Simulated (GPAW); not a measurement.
**A GW run on K3RbCl4 (ordered alloy, started on the rocksalt lattice) (Pm-3m) in GPAW, with inputs changed**

Aim: change inputs of a GW run on K3RbCl4 (ordered alloy, started on the rocksalt lattice) (Pm-3m) and see what moves.

Calculated with GPAW 26.7.0; LDA and many-body steps on it, plane waves.

The structure was built from a prototype and need not be the compound's stable phase.

### Step 1. Starting point

It takes space group Pm-3m (No. 221, cubic). The conventional cell has a = 6.167 Å, b = 6.167 Å, c = 6.167 Å, α = 90.00°, β = 90.00°, γ = 90.00°. Nearest to K lie 6 Cl at 3.08 Å. Nearest to Cl lie 2 Rb at 3.08 Å and 4 K at 3.08 Å. Rb has 6 Cl at 3.08 Å nearest. Nearest to Cl lie 6 K at 3.08 Å. Farther neighbours and most contacts between anions are not listed.

As a file:

```cif
data_structure
_symmetry_space_group_name_H-M 'Pm-3m'
_symmetry_Int_Tables_number 221
_cell_length_a 6.1673
_cell_length_b 6.1673
_cell_length_c 6.1673
_cell_angle_alpha 90.000
_cell_angle_beta 90.000
_cell_angle_gamma 90.000
_cell_volume 234.57
loop_
_atom_site_label
_atom_site_type_symbol
_atom_site_symmetry_multiplicity
_atom_site_Wyckoff_symbol
_atom_site_fract_x
_atom_site_fract_y
_atom_site_fract_z
_atom_site_occupancy
K1 K 3 d 0.50000 0.00000 0.00000 1
Cl1 Cl 3 c 0.00000 0.50000 0.50000 1
Rb1 Rb 1 b 0.50000 0.50000 0.50000 1
Cl2 Cl 1 a 0.00000 0.00000 0.00000 1
```

The structure was relaxed with LDA. The structure type comes from a generator and need not be one that this composition takes. The runs that relaxed it are not among those shown.

### Step 2. Base

This step: GPAW 26.7.0; G0W0 on LDA, plane waves, PAW.

Now the one-shot GW correction: screening in the RPA, then the self-energy of the levels asked for.

run.py reads:

```python
import json
import numpy as np
from gpaw.mpi import world
from gpaw.response.g0w0 import G0W0

gw = G0W0('full.gpw',
    filename='gw',
    kpts=[0],
    bands=(30, 34),
    ecut=24,
    nbands=62,
    integrate_gamma='WS',
    ppa=True)
gw.calculate()
res = {mode: {k: v for k, v in r.items() if k != 'sigma_eskwn'}
       for mode, r in gw.all_results.items()}

if world.rank == 0:
    with open('result.json', 'w') as f:
        json.dump(res, f, default=lambda x: x.tolist())
```

Started as:

```console
> mpirun -n 4 gpaw python run.py
```

Numbers of over 12 decimals in the logs are rounded to 6 here.

What it wrote:

```text
Using integrator: PointIntegrator
FrequencyGridDescriptor(from 0.000+0.000j to 0.000+27.211j eV, 2 points)
Nonperiodic BCs:  [False False False]
Using integrator: PointIntegrator
FrequencyGridDescriptor(from 0.000+0.000j to 0.000+27.211j eV, 2 points)
Nonperiodic BCs:  [False False False]
  ___  _ _ _
 |   || | | |
 | | || | | |
 |__ ||_____|
 |___|

BZ k-points: Symmetries present (total): 48

  [... matrices ...]
8 k-points: 2 x 2 x 2 Monkhorst-Pack grid + [1/4,1/4,1/4]
4 k-points in the irreducible part of the Brillouin zone
       k-points in crystal coordinates                weights
   0:     0.00000000    0.00000000    0.00000000          1/8
   1:     0.50000000    0.00000000    0.00000000          3/8
   2:     0.50000000    0.50000000    0.00000000          3/8
   3:     0.50000000    0.50000000    0.50000000          1/8

Distributing spins, k-points and bands (1 x 1 x 4) over 4 processes
Number of blocks: 1

Quasi particle states:
k-points (IBZ indices): [0]
Band range: (30, 34)
  [... matrices ...]
Computational parameters:
Plane wave cut-off: 24 eV
Number of bands: 62
Coulomb cutoff: None
Broadening: 0.1 eV

fxc modes: GW
Kernel: RPA
Using Godby-Needs plasmon-pole approximation:
  Fitting energy: i*E0, E0 = 1.000 Hartree
Summing all q:

Calculating screened Coulomb potential
No Coulomb truncation
FrequencyGridDescriptor(from 0.000+0.000j to 0.000+27.211j eV, 2 points)
Removing empty qpoint cache files...

Calculating chi0 body with:
    Ground state adapter containing:
    Number of spins: 1
    Number of kpoints: 8
    Number of irreducible kpoints: 4
    Number of completely occupied states: 32
    Number of partially occupied states: 32
    Occupied states memory: 16.0 M / cpu

    Linear response parametrization:
    q_c: [0.0, 0.0, 0.0]
    Number of frequency points: 2
    Planewave cutoff: 24.0
    Number of bands: 62
    Number of planewaves: 81
    Broadening (eta): 1e-06
    comm.size: 4
    kncomm.size: 4
    blockcomm.size: 1

    Memory estimate of potentially large arrays:
        chi0_wGG: 0.200226 M / cpu
Integrating chi0 body.

Symmetries of q_c:
    Direct symmetries (Uq -> q): 48
    Indirect symmetries (TUq -> q): 0
In total 48 allowed symmetries.

  [... matrices ...]
4 groups of equivalent kpoints. 50.0% reduction.

Integral kind: response function
Integrating chi0 head and wings.

Symmetries of q_c:
    Direct symmetries (Uq -> q): 48
    Indirect symmetries (TUq -> q): 0
In total 48 allowed symmetries.

  [... matrices ...]
4 groups of equivalent kpoints. 50.0% reduction.

Integral kind: response function wings

Calculating chi0 body with:
    Ground state adapter containing:
    Number of spins: 1
    Number of kpoints: 8
    Number of irreducible kpoints: 4
    Number of completely occupied states: 32
    Number of partially occupied states: 32
    Occupied states memory: 16.0 M / cpu

    Linear response parametrization:
    q_c: [0.5, 0.0, 0.0]
[... the further q-points ...]

Results:
f:      Occupation numbers
eps:     KS-eigenvalues [eV]
vxc:     KS vxc [eV]
exx:     Exact exchange [eV]
sigma:   Self-energies [eV]
dsigma:  Self-energy derivatives
Z:       Renormalization factors
qp:      QP-energies [eV]

k-point 0 (0): (0.000, 0.000, 0.000)                GW
band       f     eps     vxc     exx   sigma  dsigma       Z      qp
                                                                   GW
  30   1.000   0.043 -16.806 -21.082   2.928  -0.205   0.830  -1.075
  31   1.000   0.043 -16.806 -21.082   2.928  -0.205   0.830  -1.075
  32   0.000   4.999  -9.123  -4.669  -2.111  -0.131   0.884   7.070
  33   0.000   5.970  -8.190  -3.549  -1.952  -0.126   0.888   8.359
```

Run time: 8.2 s. Hardware: 4 MPI ranks of Arm Neoverse V1, shared host; peak memory 1.6 GiB; 33 s of CPU time.

This step gave:

- G0W0 gap on the points computed: 8.145 eV
- least direct G0W0 gap on the computed points: 8.145 eV
- Z at the valence top: 0.8300
- Z at the conduction bottom: 0.8839
- starting gap on the mesh: 4.956 eV
- k of the valence top: 0, 0, 0
- k of the conduction bottom: 0, 0, 0

The gap on the mesh goes from 4.96 eV to 8.14 eV, a correction of +3.19 eV.

### Step 3. Low response cutoff

Changes to run.py since step 2:

```diff
@@ -9,4 +9,4 @@
     bands=(30, 34),
-    ecut=24,
-    nbands=62,
+    ecut=20,
+    nbands=96,
     integrate_gamma='WS',
```

Started as:

```console
> mpirun -n 4 gpaw python run.py
```

What it wrote:

```text
Using integrator: PointIntegrator
FrequencyGridDescriptor(from 0.000+0.000j to 0.000+27.211j eV, 2 points)
Nonperiodic BCs:  [False False False]
Using integrator: PointIntegrator
FrequencyGridDescriptor(from 0.000+0.000j to 0.000+27.211j eV, 2 points)
Nonperiodic BCs:  [False False False]
  ___  _ _ _
 |   || | | |
 | | || | | |
 |__ ||_____|
 |___|

BZ k-points: Symmetries present (total): 48

  [... matrices ...]
8 k-points: 2 x 2 x 2 Monkhorst-Pack grid + [1/4,1/4,1/4]
4 k-points in the irreducible part of the Brillouin zone
       k-points in crystal coordinates                weights
   0:     0.00000000    0.00000000    0.00000000          1/8
   1:     0.50000000    0.00000000    0.00000000          3/8
   2:     0.50000000    0.50000000    0.00000000          3/8
   3:     0.50000000    0.50000000    0.50000000          1/8

Distributing spins, k-points and bands (1 x 1 x 4) over 4 processes
Number of blocks: 1

Quasi particle states:
k-points (IBZ indices): [0]
Band range: (30, 34)
  [... matrices ...]
Computational parameters:
Plane wave cut-off: 20 eV
Number of bands: 96
Coulomb cutoff: None
Broadening: 0.1 eV

fxc modes: GW
Kernel: RPA
Using Godby-Needs plasmon-pole approximation:
  Fitting energy: i*E0, E0 = 1.000 Hartree
Summing all q:

Calculating screened Coulomb potential
No Coulomb truncation
FrequencyGridDescriptor(from 0.000+0.000j to 0.000+27.211j eV, 2 points)
Removing empty qpoint cache files...

Calculating chi0 body with:
    Ground state adapter containing:
    Number of spins: 1
    Number of kpoints: 8
    Number of irreducible kpoints: 4
    Number of completely occupied states: 32
    Number of partially occupied states: 32
    Occupied states memory: 16.0 M / cpu

    Linear response parametrization:
    q_c: [0.0, 0.0, 0.0]
    Number of frequency points: 2
    Planewave cutoff: 20.0
    Number of bands: 96
    Number of planewaves: 57
    Broadening (eta): 1e-06
    comm.size: 4
    kncomm.size: 4
    blockcomm.size: 1

    Memory estimate of potentially large arrays:
        chi0_wGG: 0.099152 M / cpu
Integrating chi0 body.

Symmetries of q_c:
    Direct symmetries (Uq -> q): 48
    Indirect symmetries (TUq -> q): 0
In total 48 allowed symmetries.

  [... matrices ...]
4 groups of equivalent kpoints. 50.0% reduction.

Integral kind: response function
Integrating chi0 head and wings.

Symmetries of q_c:
    Direct symmetries (Uq -> q): 48
    Indirect symmetries (TUq -> q): 0
In total 48 allowed symmetries.

  [... matrices ...]
4 groups of equivalent kpoints. 50.0% reduction.

Integral kind: response function wings

Calculating chi0 body with:
    Ground state adapter containing:
    Number of spins: 1
    Number of kpoints: 8
    Number of irreducible kpoints: 4
    Number of completely occupied states: 32
    Number of partially occupied states: 32
    Occupied states memory: 16.0 M / cpu

    Linear response parametrization:
    q_c: [0.5, 0.0, 0.0]
[... the further q-points ...]

Results:
f:      Occupation numbers
eps:     KS-eigenvalues [eV]
vxc:     KS vxc [eV]
exx:     Exact exchange [eV]
sigma:   Self-energies [eV]
dsigma:  Self-energy derivatives
Z:       Renormalization factors
qp:      QP-energies [eV]

k-point 0 (0): (0.000, 0.000, 0.000)                GW
band       f     eps     vxc     exx   sigma  dsigma       Z      qp
                                                                   GW
  30   1.000   0.043 -16.806 -21.082   2.760  -0.194   0.838  -1.226
  31   1.000   0.043 -16.806 -21.082   2.760  -0.194   0.838  -1.226
  32   0.000   4.999  -9.123  -4.669  -2.766  -0.139   0.878   6.481
  33   0.000   5.970  -8.190  -3.549  -2.555  -0.135   0.881   7.808
```

It took 11 s on 4 MPI ranks; peak memory 1.5 GiB.

Numbers from this step:

* G0W0 gap on the points computed: 7.707 eV
* least direct G0W0 gap on the computed points: 7.707 eV
* Z at the valence top: 0.8376
* Z at the conduction bottom: 0.8781
* starting gap on the mesh: 4.956 eV
* k of the valence top: 0, 0, 0
* k of the conduction bottom: 0, 0, 0

### Step 4. Bands and relbands together

Changes to run.py since step 3:

```diff
@@ -9,6 +9,7 @@
     bands=(30, 34),
-    ecut=20,
+    ecut=32,
     nbands=96,
     integrate_gamma='WS',
-    ppa=True)
+    ppa=True,
+    relbands=(-1, 1))
 gw.calculate()
```

Started as:

```console
> mpirun -n 4 gpaw python run.py
```

What it wrote:

```text
Using integrator: PointIntegrator
FrequencyGridDescriptor(from 0.000+0.000j to 0.000+27.211j eV, 2 points)
Nonperiodic BCs:  [False False False]
Using integrator: PointIntegrator
FrequencyGridDescriptor(from 0.000+0.000j to 0.000+27.211j eV, 2 points)
Nonperiodic BCs:  [False False False]

--- the script ended with ---
ValueError: Use bands or relbands!
```

Elapsed: 13 s, on 4 MPI ranks; peak memory 0.62 GiB.

The run stopped with an error after 13 s.

The program's words: ValueError: Use bands or relbands!

The fault put into this input: bands and relbands together.

### Step 5. The runs together

Times are wall times on 4 MPI ranks of Arm Neoverse V1, shared host, good to a factor of about two.

| run | mesh | bands | screening cutoff (eV) | DFT gap (eV) | gap on the mesh (eV) | direct (eV) | time |
| --- | --- | --- | --- | --- | --- | --- | --- |
| base | 2×2×2 | 62 | 24 | 4.956 | 8.145 | 8.145 | 8.2 s |
| low response cutoff | 2×2×2 | 96 | 20 | 4.956 | 7.707 | 7.707 | 11 s |

### Step 6. Results

| Property | Result |
| --- | --- |
| base | 8.145 eV |
| low response cutoff | 7.707 eV |
| known limits | not at the basis limit; no spin-orbit coupling; coarse k mesh |

In words: Low response cutoff: −0.438 eV against base (keys changed: ecut_chi and nbands; the shift is their joint effect). Bands and cutoff are finite, so the gap is not at the basis limit. The miss can reach some tenths of an eV and take either sign; the mesh is an error of its own. These stock PAW sets were not made for GW. In the G0W0 runs levels were corrected at 1 k point alone, so a gap called «on the mesh» is the least over those, and an edge elsewhere would be missed. The 2×2×2 mesh is coarse for this cell, which bears on the long-range parts of exchange and screening. The many-body steps are scalar-relativistic: spin-orbit coupling is not in them.

[Paths, hosts, dates, memory and timing lines, banners, echoed tables and standing remarks are left out of the program output.]

[Logs are printed without paths, hosts, clocks, repeated set-up lines and the standing remarks that a program may print on its own settings, such as how far it seeks lower states.]

[Runs of the session that timed out or met a known fault of the program may be left out.]

[Hosts, paths, dates, database ids (printed as entryN), source tags and the programs' standing remarks are cut or masked in the printed files.]
